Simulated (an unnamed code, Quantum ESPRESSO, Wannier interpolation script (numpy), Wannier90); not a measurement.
# free-standing triangular Ni monolayer, spacing 2.976 A in the unnamed code and in Quantum ESPRESSO with Wannier90, part 2 of 2

The same cell of free-standing triangular Ni monolayer, spacing 2.976 A goes through two programs. Which numbers are robust?

unnamed code, and Quantum ESPRESSO with Wannier90; PBE, plane waves, spinors with spin–orbit coupling; Wannier interpolation.

So far. Step 4 (Interpolation on dense meshes): On the meshes from coarse to fine the spin Hall component z:xy at 200 K reads 0.662, 0.630 and 0.628 (hbar/e) e²/h. The last step changes it by under 1 %, so at the Fermi energy the sum has settled for this model. Step 5 (SCF on spinors, Quantum ESPRESSO): The run ends ferromagnetic, in the typed pattern.

**8. Wannier90**

Level of this step: PBE plane-wave DFT on spinors with spin-orbit coupling, PseudoDojo norm-conserving fully relativistic potentials; Wannier functions (Wannier90).

The subspace is chosen for smoothness across the zone with the frozen states kept; with no localisation steps the functions are the projections of the trial orbitals on that subspace.

Contents of w.win:

```
num_wann = 18
num_bands = 81
exclude_bands = 1-8
dis_win_max = 25.94
dis_froz_max = 0.54
dis_num_iter = 40
dis_conv_tol = 1e-7
dis_mix_ratio = 0.8
num_iter = 0
conv_tol = 1e-6
conv_window = 4
num_print_cycles = 50
guiding_centres = true
spinors = true
spn_formatted = true
write_u_matrices = true
begin projections
f=0.000000,0.000000,0.500000:s;p;d
end projections
begin unit_cell_cart
ang
 2.97600000 0.00000000 0.00000000
 -1.48800000 2.57729200 0.00000000
 0.00000000 0.00000000 14.00000000
end unit_cell_cart
begin atoms_frac
Ni 0.00000000 0.00000000 0.50000000
end atoms_frac
mp_grid = 5 5 1
begin kpoints
 0.0000000000 0.0000000000 0.0000000000
 0.0000000000 0.2000000000 0.0000000000
 0.0000000000 0.4000000000 0.0000000000
 ... (the rest of the uniform mesh)
end kpoints
```

The run is started by

```console
$ OMP_NUM_THREADS=1 mpirun -n 2 wannier90.x w > wannier90.out
```

Output:

```text
[excerpt: banners, tables of k-points and intermediate centres left out]
                                    SYSTEM
                                    ------
                              Lattice Vectors (Ang)
                    a_1     2.976000   0.000000   0.000000
                    a_2    -1.488000   2.577292   0.000000
                    a_3     0.000000   0.000000  14.000000
                   Unit Cell Volume:     107.38029  (Ang^3)
                        Reciprocal-Space Vectors (Ang^-1)
                    b_1     2.111285   1.218951  -0.000000
[...]
 All done: wannier90 exiting
```

Wannier90's subspace iteration was stopped at its cap, which is common practice; the check of the interpolation is the first test of the model.

This step gave:

- gauge-invariant spread: 13.78 Å²
- diagonal spread: 1.27e-5 Å²
- off-diagonal spread: 9.066 Å²
- total spread: 22.84 Å²

Interpolated by postw90 (geninterp) along a path through the zone, the model misses the run's bands near the Fermi energy by 8.2 meV r.m.s. (104 meV at most).

**9. Interpolation on dense meshes**

The same sums are made on Wannier90's model.

A script takes Wannier90's subspace and gauge as they are, with no iterations of its own, and reads the exact spin matrices. Pairs of states closer than 0.02 eV are damped in the spin and orbital sums (the key broadening serves the optics alone). Meshes are rounded to multiples of the Wannier mesh, and the results are averaged over the point group, which imposes its zeros and equalities. The key l_leaves_out drops the listed p shells from the orbital operator. The cell holds 14.0 Å along the normal, vacuum included. Logs give S/cm of that cell; tables and results give the sheet's conductance, and components with a current or field along the normal have no meaning. The axis is that of the majority spin, which the programs print as a positive magnetization.

Contents of berry.in:

```
seed = w
model = wannier90
reduce_mesh = true
fermi_energy = -2.45905
temperature = 200
threads = 2
electrons = 10
moments = 0.000 0.000 1.062
meshes = 65 65 1  135 135 1  205 205 1
outer_window = -6.47 25.94
frozen_window = -6.47 0.54
l_leaves_out = 2  # p shells of the metals
broadening = 0.2
plane = -0.5 -0.5 -0.0  1 0 0  0 1 0
plane_points = 61
node_window = 0.2
node_mesh = 14
```

The run is started by

```console
$ python berry.py berry.in
```

Output:

```text
Wannier interpolation of Berry-phase quantities

 bands 81, functions 18, k-points 25 (5 5 1), neighbours 8
 states in the outer window: 74 to 78; frozen: 10 to 14
 subspace: Omega_I = 13.7755 A^2 [...]; least singular value of the projections 3.92e-01; [...]; share on the trial orbitals 0.9558
 total spread 22.8416 A^2
   n      centre (A)                     spread (A^2)
   1    0.0000    0.0000    7.0000     1.9442
   2    0.0000    0.0000    7.0000     1.9623
   3    0.0000    0.0000    7.0000     2.8350
   4    0.0000    0.0000    7.0000     2.8796
   5    0.0000    0.0000    7.0000     2.0471
   6    0.0000    0.0000    7.0000     2.0718
[...]
sums are averaged over 24 operations of the point group (12 with time reversal)
 Fermi level of the model for 10 electrons at 200 K: -2.4618 eV (-3 meV from the typed one)
 model ready after 1 s

 anomalous Hall conductivity at the Fermi level (S/cm)
   mesh            T = 0: yz          zx          xy    |  T: yz          zx          xy       seconds   points summed
   65   65    1          0.0         0.0       910.2  |         0.0         0.0       752.0       1.3      4225
  135  135    1          0.0         0.0       879.2  |         0.0         0.0       727.6       0.6      1875
  205  205    1          0.0         0.0       921.5  |         0.0         0.0       744.0       1.3      4025
 mesh 65 65 1: spin Hall z:xy x:yz y:zx     192.9      -0.1       3.7; orbital     421.5    -104.5    -256.5; Nernst   0.000   0.000  -0.503
 mesh 135 135 1: spin Hall z:xy x:yz y:zx     185.5      -0.1       4.0; orbital     419.8    -104.6    -258.6; Nernst   0.000   0.000  -0.326
 mesh 205 205 1: spin Hall z:xy x:yz y:zx     189.0      -0.1       3.9; orbital     421.0    -104.5    -258.4; Nernst   0.000   0.000  -0.441
 largest part removed by the averaging on the shifted mesh 65 65 1 (noise of model and mesh): ahc 0, shc 1, ohc 3

 at the Fermi level, T = 200 K: states below 9.999, density of states 10.953 /eV a cell
 anomalous Nernst conductivity yz zx xy (A/(m K)):     0.000     0.000    -0.441
 plasma energies xx yy zz (eV):    2.631    2.631    0.000
 spin moment of the model (muB):    0.000    0.000    0.970
 orbital moment about the atoms (muB):   0.0000   0.0000   0.2140
 spin Hall conductivity ((hbar/e) S/cm); rows current, columns field
   x         0.0        0.0        0.0
             0.0        0.0       -0.1
             0.0       -3.9        0.0
   y         0.0        0.0        0.1
             0.0        0.0        0.0
             3.9        0.0        0.0
   z         0.0      189.0        0.0
          -189.0        0.0        0.0
             0.0        0.0        0.0
 orbital (atom-centred) Hall conductivity ((hbar/e) S/cm); rows current, columns field
   x         0.0        0.0        0.0
             0.0        0.0     -104.5
             0.0      258.4        0.0
   y         0.0        0.0      104.5
             0.0        0.0        0.0
          -258.4        0.0        0.0
   z         0.0      421.0        0.0
          -421.0        0.0        0.0
             0.0        0.0        0.0
[...]
curvature map on 61 x 61 points: largest |Omega| x y z (A^2)        0.0        0.0      881.5

 touching points of neighbouring bands within 0.2 eV: 40 found (1 s; the search isn't exhaustive)
    k (fractional)              lower band  E-EF (eV)  Chern number
   0.1533   0.3672   0.0000        8      -0.149 line or unresolved
   0.3674   0.1539   0.0000        8      -0.150 line or unresolved
  -0.3471   0.3676   0.0000       10      -0.018 line or unresolved
   0.3675  -0.3472   0.0000       10      -0.018 line or unresolved
  -0.4120   0.3872   0.0000        8      -0.034 line or unresolved
   0.3870  -0.4121   0.0000        8      -0.034 line or unresolved
   0.2935  -0.0475   0.0000       11       0.009 line or unresolved
  -0.0478   0.2935   0.0000       11       0.009 line or unresolved
  -0.4056   0.0076   0.0000        8      -0.032 line or unresolved
   0.0084  -0.4060   0.0000        8      -0.032 line or unresolved
  -0.1987  -0.1867   0.0000       10      -0.075 line or unresolved
   0.2933  -0.2529   0.0000       11       0.010 line or unresolved
  -0.2530   0.2933   0.0000       11       0.010 line or unresolved
   0.4133  -0.0290   0.0000        8      -0.035 line or unresolved
  -0.0298   0.4136   0.0000        8      -0.035 line or unresolved
   0.1567   0.2310   0.0000       10      -0.071 line or unresolved
   0.2314   0.1564   0.0000       10      -0.071 line or unresolved
  -0.1064  -0.2941   0.0000       10      -0.048 line or unresolved
  -0.2941  -0.1064   0.0000       10      -0.048 line or unresolved
   0.1148   0.2807   0.0000       10      -0.055 line or unresolved
   0.2803   0.1152   0.0000       10      -0.055 line or unresolved
   0.0242  -0.2915   0.0000       11       0.011 line or unresolved
  -0.2917   0.0251   0.0000       11       0.011 line or unresolved
  -0.1833   0.3855   0.0000       10      -0.075 line or unresolved
   0.3855  -0.1830   0.0000       10      -0.075 line or unresolved
   0.4968  -0.1344   0.0000        8      -0.122 line or unresolved
  -0.1346   0.4970   0.0000        8      -0.122 line or unresolved
   0.1713  -0.2889   0.0000       11       0.000 line or unresolved
  -0.2889   0.1711   0.0000       11       0.000 line or unresolved
   0.2441   0.0493   0.0000       11       0.009 line or unresolved
   0.0488   0.2447   0.0000       11       0.009 line or unresolved
  -0.4142   0.3823   0.0000        8      -0.036 line or unresolved
   0.0167  -0.3651   0.0000       10      -0.017 line or unresolved
  -0.3652   0.0168   0.0000       10      -0.017 line or unresolved
   0.1865   0.1033   0.0000       11       0.001 line or unresolved
   0.1948  -0.3854   0.0000       10      -0.075 line or unresolved
  -0.3854   0.1949   0.0000       10      -0.075 line or unresolved
  -0.1421  -0.1461   0.0000       11      -0.001 line or unresolved
  -0.0357  -0.2573   0.0000       11       0.010 line or unresolved
  -0.2577  -0.0353   0.0000       11       0.010 line or unresolved

 done after 6 s
```

Wall time 6.1 s (2 threads); peak memory 0.16 GiB.

The model follows the run's bands within 1.5 eV of the Fermi energy to 8.2 meV r.m.s. and 104 meV at worst, inside the 50 and 400 meV that were set as limits.

On the meshes from coarse to fine the Hall conductance at 200 K reads 2.718, 2.629 and 2.689 e²/h. The last step changes it by about 2 %, so at the Fermi energy the sum has settled for this model.

On the meshes from coarse to fine the spin Hall component z:xy at 200 K reads 0.697, 0.670 and 0.683 (hbar/e) e²/h. The last step changes it by about 2 %, so at the Fermi energy the sum has settled for this model.

**10. The two chains compared**

Potentials: norm-conserving in the unnamed code, norm-conserving in Quantum ESPRESSO (the same PseudoDojo files). Cutoffs 1070 and 1129.3 eV, self-consistent meshes 8×8×1 and 8×8×1, smearing 0.05 and 0.05 eV.

| quantity | unnamed code | Quantum ESPRESSO |
| --- | --- | --- |
| Hall conductivity, xy (e²/h) | 1.954 | 2.689 |
| spin Hall conductivity ((hbar/e) e²/h) | 0.628 | 0.683 |
| miss along the path near the Fermi energy, r.m.s. (eV) | 0.01650 | 0.0082 |

The runs together. Anomalous Hall conductivity against shift of the Fermi energy, zero at the neutral filling:

| shift of the Fermi energy (eV) | unnamed code (e²/h) | Quantum ESPRESSO (e²/h) |
| --- | --- | --- |
| -1.50 | -0.393 | 1.09 |
| -1.40 | -1.38 | 0.832 |
| -1.35 | -1.22 | 0.341 |
| -1.25 | -1.01 | -1.55 |
| -1.20 | -1.22 | -2.83 |
| -1.10 | -1.45 | -3.11 |
| -1.00 | -2.67 | -2.24 |
| -0.95 | -2.80 | -1.81 |
| -0.85 | -1.37 | -2.46 |
| -0.75 | -0.201 | -1.76 |
| -0.70 | -0.23 | -0.76 |
| -0.60 | -0.979 | -0.593 |
| -0.55 | -1.46 | -1.35 |
| -0.45 | -2.13 | -1.79 |
| -0.35 | -0.322 | -1.08 |
| -0.30 | 0.612 | -0.823 |
| -0.20 | 0.235 | -0.019 |
| -0.10 | 0.708 | 0.587 |
| -0.05 | 1.14 | 1.66 |
| 0.00 | 1.95 | 2.69 |
| 0.05 | 3.13 | 1.93 |
| 0.10 | 3.06 | 1.40 |
| 0.20 | 1.22 | 2.00 |
| 0.30 | 0.521 | 1.17 |
| 0.35 | 0.41 | 0.812 |
| 0.45 | 0.28 | 0.459 |
| 0.55 | 0.205 | 0.303 |
| 0.60 | 0.179 | 0.255 |
| 0.70 | 0.139 | 0.189 |
| 0.75 | 0.124 | 0.165 |
| 0.85 | 0.101 | 0.129 |
| 0.95 | 0.083 | 0.104 |
| 1.00 | 0.076 | 0.094 |
| 1.10 | 0.064 | 0.078 |
| 1.20 | 0.055 | 0.065 |
| 1.25 | 0.051 | 0.06 |
| 1.35 | 0.044 | 0.051 |
| 1.40 | 0.042 | 0.047 |
| 1.50 | 0.036 | 0.041 |

**11. Summary of results**

| Item | Value |
| --- | --- |
| Hall conductivity, xy, the unnamed code | 1.954 e²/h |
| Hall conductivity, xy, Quantum ESPRESSO | 2.689 e²/h |
| spin Hall conductivity, the unnamed code | 0.628 (hbar/e) e²/h |
| spin Hall conductivity, Quantum ESPRESSO | 0.683 (hbar/e) e²/h |

In words: The Hall conductivities, 1.95 and 2.69, differ by 27 % of the larger, more than the last mesh step of either sum. The cause can lie in the models or in the self-consistent states themselves; these runs don't tell which. The spin Hall conductivities, 0.628 and 0.683, differ by 8.1 % of the larger. In doubt for the unnamed code: the Hall value (on a common mesh the model from a second program gives 2.69 against 1.95 for one component). A shift of the Fermi energy by ±0.1 eV moves the largest component of the unnamed-code model between 0.708 and 3.13 e²/h, so doping, disorder or another functional can change it much. In doubt for Quantum ESPRESSO: the Hall value (on a common mesh the model from a second program gives 1.95 against 2.69 for one component). Over the scan the two curves (xy) lie furthest apart at a shift of -1.45 eV (-1.18 against 1.10), which is 73 % of the larger curve's peak. Both models are summed by one script on like meshes, so this tests the states and the Wannier functions, not the sum. The spin operators differ too: projected for the unnamed code, exact for Quantum ESPRESSO. The self-consistent runs give net moments of 1.07 and 1.05 μB a cell. In the results only the spin Hall component with the spin along the moments is given; where spin–orbit splittings are small, it also hangs on the damping of close pairs (0.02 eV here). Only the intrinsic part is computed; wherever there are carriers, scattering adds side-jump and skew parts of either sign. The typed magnetic state was kept; it was not shown to be the lowest, and a real sample may order otherwise. The atoms were not relaxed.

[Logs and program files are shortened in this print: banners, set-up blocks, solver, clock and traceback lines can be left out without a mark of their own.]

[Logs are printed without paths, hosts, clocks, repeated set-up lines and the standing remarks that a program may print on its own settings, such as how far it seeks lower states.]

[Hosts, paths, dates, database ids (printed as entryN), source tags and the programs' standing remarks are cut or masked in the printed files.]

[Where a cell is said to come from a database of computed structures, the database is the Materials Project.]

[Lattice constants of own cells that a recipe calls measured were typed without a cited source.]

[This study's Quantum ESPRESSO runs used version 7.5.]
